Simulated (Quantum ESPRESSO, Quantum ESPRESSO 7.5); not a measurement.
**puckered SnS, 1 layer: a series in biaxial strain**

Aim: how the results for puckered SnS, 1 layer change with biaxial strain.

Method: plane-wave DFT, PBE, GBRV ultrasoft pseudopotentials, in Quantum ESPRESSO 7.5.

Most raw output is cut from this account.

### 1. The structure

The cell holds 4 atoms: 2 Sn and 2 S. Its edges and angles: a = 4.300 Å, b = 4.080 Å, c = 17.638 Å, α = 90.0°, β = 90.0°, γ = 90.0°. It derives from SnS. Vacuum lies along c.

Structure file:

```cif
data_structure
_symmetry_space_group_name_H-M 'P 1'
_symmetry_Int_Tables_number 1
_cell_length_a 4.3000
_cell_length_b 4.0800
_cell_length_c 17.6376
_cell_angle_alpha 90.000
_cell_angle_beta 90.000
_cell_angle_gamma 90.000
_cell_volume 309.43
loop_
_atom_site_label
_atom_site_type_symbol
_atom_site_fract_x
_atom_site_fract_y
_atom_site_fract_z
_atom_site_occupancy
Sn1 Sn 0.06000 0.00000 0.42523 1
S2 S 0.44000 0.50000 0.43090 1
S3 S 0.94000 0.00000 0.56910 1
Sn4 Sn 0.56000 0.50000 0.57477 1
```

Set-up: Cell and atoms are first relaxed; each strained cell is then held and the atoms relax in it. A periodic run with 15 Å of vacuum in the starting cell gives the vacuum levels, and bands follow along a path.

Members -2, -1, 0, 1 and 2 took the same steps and show in the table alone.

### 2. Variable-cell relaxation of the reference

What the set-up leaves free in this member is relaxed.

ref.relax.in reads:

```
&control
  prefix = 'ref.relax'
  outdir = './out'
  pseudo_dir = './pseudo'
  nstep = 80
  forc_conv_thr = 0.0004
  calculation = 'vc-relax'
  etot_conv_thr = 1e-06
/
&system
  ibrav = 0
  nat = 4
  ntyp = 2
  ecutwfc = 50
  ecutrho = 250
  occupations = 'smearing'
  smearing = 'fd'
  degauss = 0.004
/
&electrons
  conv_thr = 1e-09
  mixing_beta = 0.4
  electron_maxstep = 120
  mixing_mode = 'plain'
/
&ions
/
&cell
  cell_dofree = '2Dxy'
  press_conv_thr = 0.3
/
ATOMIC_SPECIES
  Sn  118.7100  sn_pbe_v1.4.uspp.F.UPF
  S   32.0600  s_pbe_v1.4.uspp.F.UPF
CELL_PARAMETERS angstrom
  4.30000000000000 0.00000000000000 0.00000000000000
  0.00000000000000 4.08000000000000 0.00000000000000
  0.00000000000000 0.00000000000000 17.63760000000000
ATOMIC_POSITIONS crystal
  Sn  0.060000000000 0.000000000000 0.425227922166
  S   0.440000000000 0.500000000000 0.430897627795
  S   0.940000000000 0.000000000000 0.569102372205
  Sn  0.560000000000 0.500000000000 0.574772077834
K_POINTS automatic
  8 8 1 0 0 0
```

Command:

```bash
$ OMP_NUM_THREADS=1 mpirun -n 4 pw.x -nk 4 -in ref.relax.in > ref.relax.out
```

Run time: 18 min. Hardware: 4 MPI ranks of Arm Neoverse V2, shared host; peak memory 1 GiB; 74 min of CPU time.

The steps of the relaxation (22 of 23):

| step | energy less that of the first step (eV) | largest force (eV/Å) | volume (Å³) |
| --- | --- | --- | --- |
| 1 | 0.0000 | 0.8234 | 309.43 |
| 2 | -0.0456 | 0.6581 | 310.42 |
| 3 | -0.0832 | 0.4937 | 311.33 |
| 4 | -0.1194 | 0.2734 | 312.43 |
| 5 | -0.1380 | 0.1487 | 313.24 |
| 6 | -0.1414 | 0.1334 | 312.97 |
| 7 | -0.1467 | 0.1063 | 311.91 |
| 8 | -0.1541 | 0.0685 | 309.57 |
| 9 | -0.1607 | 0.0839 | 305.74 |
| 10 | -0.1632 | 0.1024 | 303.66 |
| 11 | -0.1659 | 0.1079 | 301.61 |
| 13 | -0.1682 | 0.0524 | 300.57 |
| 14 | -0.1687 | 0.0291 | 300.52 |
| 15 | -0.1690 | 0.0375 | 300.39 |
| 16 | -0.1693 | 0.0387 | 300.19 |
| 17 | -0.1696 | 0.0340 | 299.94 |
| 18 | -0.1700 | 0.0326 | 299.79 |
| 19 | -0.1704 | 0.0187 | 299.83 |
| 20 | -0.1705 | 0.0081 | 300.04 |
| 21 | -0.1706 | 0.0071 | 300.19 |
| 22 | -0.1706 | 0.0063 | 300.23 |
| 23 | -0.1479 | 0.0064 | 300.23 |

| cell as run | before | after | change |
| --- | --- | --- | --- |
| a (Å) | 4.300 | 4.206 | -2.2 % |
| b (Å) | 4.080 | 4.047 | -0.8 % |

The atoms that moved most (Å, along periodic axes as changes of fractional coordinates times the final cell, across vacuum about the mean position):

| atom | dx | dy | dz | length |
| --- | --- | --- | --- | --- |
| Sn1 | -0.117 | 0.000 | -0.134 | 0.178 |
| Sn4 | -0.117 | 0.000 | 0.134 | 0.178 |
| S2 | 0.117 | 0.000 | 0.094 | 0.150 |
| S3 | 0.117 | 0.000 | -0.094 | 0.150 |

 The last row is no step: it is a fresh SCF in the final cell with a new plane-wave basis, +23 meV from the row before, a sign that the cell is biased by the basis (Pulay stress).

Read from the output:

```
free energy  : -4990.6356 eV
Fermi energy : 0.2622 eV
```

### 3. Relaxing the ions, -4 %

m0.relax.in reads:

```
&control
  prefix = 'm0.relax'
  outdir = './out'
  pseudo_dir = './pseudo'
  nstep = 40
  forc_conv_thr = 0.0003
  calculation = 'relax'
  tstress = .true.
/
&system
  ibrav = 0
  nat = 4
  ntyp = 2
  ecutwfc = 50
  ecutrho = 250
  occupations = 'smearing'
  smearing = 'fd'
  degauss = 0.002
/
&electrons
  conv_thr = 1e-09
  mixing_beta = 0.4
  electron_maxstep = 120
  mixing_mode = 'plain'
/
&ions
/
ATOMIC_SPECIES
  Sn  118.7100  sn_pbe_v1.4.uspp.F.UPF
  S   32.0600  s_pbe_v1.4.uspp.F.UPF
CELL_PARAMETERS angstrom
  4.03811104224000 0.00000000000000 0.00000000000000
  0.00000000000000 3.88487635776000 0.00000000000000
  0.00000000000000 0.00000000000000 17.63760000000000
ATOMIC_POSITIONS crystal
  Sn  0.032223951400 0.000000000000 0.417620261500
  S   0.467776048600 0.500000000000 0.436210213000
  S   0.967776048600 0.000000000000 0.563789787000
  Sn  0.532223951400 0.500000000000 0.582379738500
K_POINTS automatic
  8 8 1 0 0 0
```

Command:

```bash
$ OMP_NUM_THREADS=1 mpirun -n 4 pw.x -nk 4 -in m0.relax.in > m0.relax.out
```

The job ended after 8.8 min (4 MPI ranks; peak memory 0.93 GiB; 35 min of CPU time).

The steps of the relaxation:

| step | energy less that of the first step (eV) | largest force (eV/Å) |
| --- | --- | --- |
| 1 | 0.0000 | 0.5067 |
| 2 | -0.0135 | 0.4379 |
| 3 | -0.0265 | 0.3675 |
| 4 | -0.0424 | 0.2727 |
| 5 | -0.0599 | 0.2034 |
| 6 | -0.0754 | 0.2272 |
| 7 | -0.0826 | 0.2311 |
| 8 | -0.0880 | 0.1902 |
| 9 | -0.0918 | 0.1215 |
| 10 | -0.0937 | 0.0700 |
| 11 | -0.0945 | 0.0053 |

The atoms that moved most (Å):

| atom | dx | dy | dz | length |
| --- | --- | --- | --- | --- |
| Sn1 | -0.116 | 0.000 | -0.119 | 0.166 |
| Sn4 | -0.116 | 0.000 | 0.119 | 0.166 |
| S2 | 0.116 | 0.000 | 0.099 | 0.152 |
| S3 | 0.116 | 0.000 | -0.099 | 0.152 |

The relaxation lowers the energy by 24 meV an atom.

Read from the output:

- free energy: -4990.5037 eV
- Fermi energy: 0.6535 eV

### 4. Ground state, -4 %

The self-consistent run of this member.

m0.scf.in reads:

```
&control
  prefix = 'm0.scf'
  outdir = './out'
  pseudo_dir = './pseudo'
  calculation = 'scf'
  tprnfor = .true.
/
&system
  ibrav = 0
  nat = 4
  ntyp = 2
  ecutwfc = 40
  ecutrho = 200
  occupations = 'smearing'
  smearing = 'fd'
  degauss = 0.002
  nbnd = 24
/
&electrons
  conv_thr = 1e-09
  mixing_beta = 0.4
  electron_maxstep = 120
  mixing_mode = 'plain'
/
ATOMIC_SPECIES
  Sn  118.7100  sn_pbe_v1.4.uspp.F.UPF
  S   32.0600  s_pbe_v1.4.uspp.F.UPF
CELL_PARAMETERS angstrom
  4.03811104224000 0.00000000000000 0.00000000000000
  0.00000000000000 3.88487635776000 0.00000000000000
  0.00000000000000 0.00000000000000 17.63760000000000
ATOMIC_POSITIONS crystal
  Sn  0.003517218800 0.000000000000 0.410868449100
  S   0.496482781200 0.500000000000 0.441827772200
  S   0.996482781200 0.000000000000 0.558172227800
  Sn  0.503517218800 0.500000000000 0.589131550900
K_POINTS automatic
  8 8 1 0 0 0
```

Command:

```bash
$ OMP_NUM_THREADS=1 mpirun -n 4 pw.x -nk 4 -in m0.scf.in > m0.scf.out
```

Elapsed: 31 s, on 4 MPI ranks; peak memory 0.51 GiB; 2.1 min of CPU time.

Read from the output:

| Quantity | Value |
| --- | --- |
| free energy | -4990.3314 eV |
| Fermi energy | 0.6568 eV |
| valence top, on the run's zero | 0.06735 eV |
| conduction bottom, on the run's zero | 1.192 eV |
| gap by band count | 1.125 eV |

### 5. Potential by pp.x, -4 %

plot_num = 11 writes the bare and Hartree potential, from which vacuum levels or, in a crystal, the mean potential are read.

m0.pot.in reads:

```
&inputpp
  prefix = 'm0.scf'
  outdir = './out'
  filplot = 'm0.pot.dat'
  plot_num = 11
/
```

Command:

```bash
$ OMP_NUM_THREADS=1 mpirun -n 4 pp.x -in m0.pot.in > m0.pot.out
```

The job ended after 0.98 s (4 MPI ranks; peak memory 0.1 GiB; 3.6 s of CPU time).

Read from the output:

```
slope of the potential above                                          : 2.20e-4 eV/Å
upper vacuum line continued to the top atoms, over the valence top    : 4.319 eV
slope of the potential below                                          : -1.59e-4 eV/Å
lower vacuum line continued to the bottom atoms, over the valence top : 4.319 eV
vacuum level at the upper face over the valence top of the mesh       : 4.320 eV
vacuum level at the lower face over the valence top of the mesh       : 4.320 eV
```

Electrostatic potential energy of an electron; zero at the highest filled level of the SCF mesh. Potential energy, planar mean against z:

| z (Å) | potential energy, planar mean (eV) |
| --- | --- |
| 0 | 4.32 |
| 1 | 4.32 |
| 2 | 4.32 |
| 3 | 4.32 |
| 4 | 4.31 |
| 5 | 4.21 |
| 6 | 2.89 |
| 7 | -8.74 |
| 8 | -9.64 |
| 9 | 1.38 |
| 10 | -14.6 |
| 11 | -3.16 |
| 12 | 3.76 |
| 13 | 4.28 |
| 14 | 4.32 |
| 15 | 4.32 |
| 16 | 4.32 |
| 17 | 4.32 |

### 6. Bands along a path, -4 %

Bands along a path place the edges.

m0.bands.in, as its differences from the input of step 4:

```diff
@@ -1,7 +1,6 @@
 &control
-  prefix = 'm0.scf'
+  prefix = 'm0.bands'
   outdir = './out'
   pseudo_dir = './pseudo'
-  calculation = 'scf'
-  tprnfor = .true.
+  calculation = 'bands'
 /
@@ -16,6 +15,6 @@
   degauss = 0.002
-  nbnd = 24
+  nbnd = 26
 /
 &electrons
-  conv_thr = 1e-09
+  conv_thr = 1e-07
   mixing_beta = 0.4
@@ -36,3 +35,8 @@
   Sn  0.503517218800 0.500000000000 0.589131550900
-K_POINTS automatic
-  8 8 1 0 0 0
+K_POINTS crystal_b
+5
+  0.0000000000 0.0000000000 0.0000000000 12
+  0.5000000000 0.0000000000 0.0000000000 12
+  0.5000000000 0.5000000000 0.0000000000 12
+  0.0000000000 0.5000000000 0.0000000000 12
+  0.0000000000 0.0000000000 0.0000000000 1
```

Command:

```bash
$ cp -r out/m0.scf.save out/m0.bands.save
$ cp out/m0.scf.xml out/m0.bands.xml
$ OMP_NUM_THREADS=1 mpirun -n 4 pw.x -nk 4 -in m0.bands.in > m0.bands.out
```

Wall time 47 s (4 MPI ranks); peak memory 0.4 GiB; 3.1 min of CPU time.

This step gave:

```
valence top, on the run's zero       : 0.06738 eV
conduction bottom, on the run's zero : 1.193 eV
```

Band numbers count within the set of bands kept for display. Electronic bands along the path, in eV, zero at the highest filled level of the SCF mesh; v1 is the highest filled band, c1 the lowest empty one:

| point | v4 | v3 | v2 | v1 | c1 | c2 | c3 | c4 |
| --- | --- | --- | --- | --- | --- | --- | --- | --- |
| Γ | -3.20 | -2.06 | -1.70 | -0.08 | 1.13 | 3.19 | 3.89 | 4.52 |
| halfway | -2.73 | -1.47 | -0.70 | -0.48 | 1.79 | 2.45 | 3.41 | 3.88 |
| X | -1.71 | -1.71 | -0.54 | -0.54 | 2.17 | 2.17 | 2.91 | 2.91 |
| halfway | -2.30 | -2.30 | -1.70 | -1.70 | 2.41 | 2.41 | 3.98 | 3.98 |
| S | -3.65 | -3.65 | -1.89 | -1.89 | 3.67 | 3.67 | 3.80 | 3.80 |
| halfway | -2.29 | -2.29 | -1.82 | -1.82 | 2.35 | 2.35 | 3.69 | 3.69 |
| Y | -1.95 | -1.95 | -0.70 | -0.70 | 1.74 | 1.74 | 2.53 | 2.53 |
| halfway | -2.73 | -1.75 | -0.62 | -0.57 | 1.77 | 2.25 | 3.14 | 3.82 |
| Γ | -3.20 | -2.06 | -1.70 | -0.08 | 1.13 | 3.19 | 3.89 | 4.52 |

Along this path the valence top lies near X and the conduction bottom at Γ.

### 7. Relaxation with pw.x, -3 %

m1.relax.in reads:

```
&control
  prefix = 'm1.relax'
  outdir = './out'
  pseudo_dir = './pseudo'
  nstep = 40
  forc_conv_thr = 0.0003
  calculation = 'relax'
  tstress = .true.
/
&system
  ibrav = 0
  nat = 4
  ntyp = 2
  ecutwfc = 50
  ecutrho = 250
  occupations = 'smearing'
  smearing = 'fd'
  degauss = 0.002
/
&electrons
  conv_thr = 1e-09
  mixing_beta = 0.4
  electron_maxstep = 120
  mixing_mode = 'plain'
/
&ions
/
ATOMIC_SPECIES
  Sn  118.7100  sn_pbe_v1.4.uspp.F.UPF
  S   32.0600  s_pbe_v1.4.uspp.F.UPF
CELL_PARAMETERS angstrom
  4.08017469893000 0.00000000000000 0.00000000000000
  0.00000000000000 3.92534381982000 0.00000000000000
  0.00000000000000 0.00000000000000 17.63760000000000
ATOMIC_POSITIONS crystal
  Sn  0.032223951400 0.000000000000 0.417620261500
  S   0.467776048600 0.500000000000 0.436210213000
  S   0.967776048600 0.000000000000 0.563789787000
  Sn  0.532223951400 0.500000000000 0.582379738500
K_POINTS automatic
  8 8 1 0 0 0
```

Command:

```bash
$ OMP_NUM_THREADS=1 mpirun -n 4 pw.x -nk 4 -in m1.relax.in > m1.relax.out
```

The job ended after 15 min (4 MPI ranks; peak memory 0.94 GiB).

The steps of the relaxation:

| step | energy less that of the first step (eV) | largest force (eV/Å) |
| --- | --- | --- |
| 1 | 0.0000 | 0.3665 |
| 2 | -0.0071 | 0.3176 |
| 3 | -0.0139 | 0.2677 |
| 4 | -0.0224 | 0.1994 |
| 5 | -0.0318 | 0.1460 |
| 6 | -0.0396 | 0.1549 |
| 7 | -0.0423 | 0.1527 |
| 8 | -0.0446 | 0.1273 |
| 9 | -0.0465 | 0.0707 |
| 10 | -0.0473 | 0.0262 |
| 11 | -0.0475 | 0.0139 |
| 12 | -0.0475 | 0.0190 |
| 13 | -0.0476 | 0.0206 |
| 14 | -0.0476 | 0.0214 |
| 15 | -0.0477 | 0.0221 |
| 16 | -0.0478 | 0.0223 |
| 17 | -0.0480 | 0.0213 |
| 18 | -0.0482 | 0.0176 |
| 19 | -0.0484 | 0.0094 |
| 20 | -0.0484 | 0.0015 |

The atoms that moved most (Å):

| atom | dx | dy | dz | length |
| --- | --- | --- | --- | --- |
| Sn4 | -0.052 | 0.000 | 0.089 | 0.103 |
| Sn1 | -0.052 | 0.000 | -0.089 | 0.103 |
| S3 | 0.052 | 0.000 | -0.075 | 0.091 |
| S2 | 0.052 | 0.000 | 0.075 | 0.091 |

The relaxation lowers the energy by 12 meV an atom.

Read from the output:

| Property | Result |
| --- | --- |
| free energy | -4990.5494 eV |
| Fermi energy | 0.5661 eV |

### 8. Ground state, -3 %

m1.scf.in reads:

```
&control
  prefix = 'm1.scf'
  outdir = './out'
  pseudo_dir = './pseudo'
  calculation = 'scf'
  tprnfor = .true.
/
&system
  ibrav = 0
  nat = 4
  ntyp = 2
  ecutwfc = 40
  ecutrho = 200
  occupations = 'smearing'
  smearing = 'fd'
  degauss = 0.002
  nbnd = 24
/
&electrons
  conv_thr = 1e-09
  mixing_beta = 0.4
  electron_maxstep = 120
  mixing_mode = 'plain'
/
ATOMIC_SPECIES
  Sn  118.7100  sn_pbe_v1.4.uspp.F.UPF
  S   32.0600  s_pbe_v1.4.uspp.F.UPF
CELL_PARAMETERS angstrom
  4.08017469893000 0.00000000000000 0.00000000000000
  0.00000000000000 3.92534381982000 0.00000000000000
  0.00000000000000 0.00000000000000 17.63760000000000
ATOMIC_POSITIONS crystal
  Sn  0.019375300100 0.000000000000 0.412593458500
  S   0.480624699900 0.500000000000 0.440448752800
  S   0.980624699900 0.000000000000 0.559551247200
  Sn  0.519375300100 0.500000000000 0.587406541500
K_POINTS automatic
  8 8 1 0 0 0
```

Command:

```bash
$ OMP_NUM_THREADS=1 mpirun -n 4 pw.x -nk 4 -in m1.scf.in > m1.scf.out
```

Elapsed: 29 s, on 4 MPI ranks; peak memory 0.52 GiB; 1.9 min of CPU time.

Read from the output:

- free energy: -4990.3769 eV
- Fermi energy: 0.5335 eV
- valence top, on the run's zero: -0.06546 eV
- conduction bottom, on the run's zero: 1.103 eV
- gap by band count: 1.168 eV

### 9. Relaxation with pw.x, 3 %

m7.relax.in reads:

```
&control
  prefix = 'm7.relax'
  outdir = './out'
  pseudo_dir = './pseudo'
  nstep = 40
  forc_conv_thr = 0.0003
  calculation = 'relax'
  tstress = .true.
/
&system
  ibrav = 0
  nat = 4
  ntyp = 2
  ecutwfc = 50
  ecutrho = 250
  occupations = 'smearing'
  smearing = 'fd'
  degauss = 0.002
/
&electrons
  conv_thr = 1e-09
  mixing_beta = 0.4
  electron_maxstep = 120
  mixing_mode = 'plain'
/
&ions
/
ATOMIC_SPECIES
  Sn  118.7100  sn_pbe_v1.4.uspp.F.UPF
  S   32.0600  s_pbe_v1.4.uspp.F.UPF
CELL_PARAMETERS angstrom
  4.33255663907000 0.00000000000000 0.00000000000000
  0.00000000000000 4.16814859218000 0.00000000000000
  0.00000000000000 0.00000000000000 17.63760000000000
ATOMIC_POSITIONS crystal
  Sn  0.032223951400 0.000000000000 0.417620261500
  S   0.467776048600 0.500000000000 0.436210213000
  S   0.967776048600 0.000000000000 0.563789787000
  Sn  0.532223951400 0.500000000000 0.582379738500
K_POINTS automatic
  8 8 1 0 0 0
```

Command:

```bash
$ OMP_NUM_THREADS=1 mpirun -n 4 pw.x -nk 4 -in m7.relax.in > m7.relax.out
```

Run time: 7.6 min. Hardware: 4 MPI ranks; peak memory 1 GiB; 30 min of CPU time.

(Part 1 of 2 ends here.)

[Logs are printed without paths, hosts, clocks, repeated set-up lines and the standing remarks that a program may print on its own settings, such as how far it seeks lower states.]

[Hosts, paths, dates, database ids (printed as entryN), source tags and the programs' standing remarks are cut or masked in the printed files.]

[Maps of the electrostatic potential energy from the unnamed code leave out the sawtooth potential of an applied field or a dipole correction, so their vacuum need not be flat; planar profiles and work functions include it.]
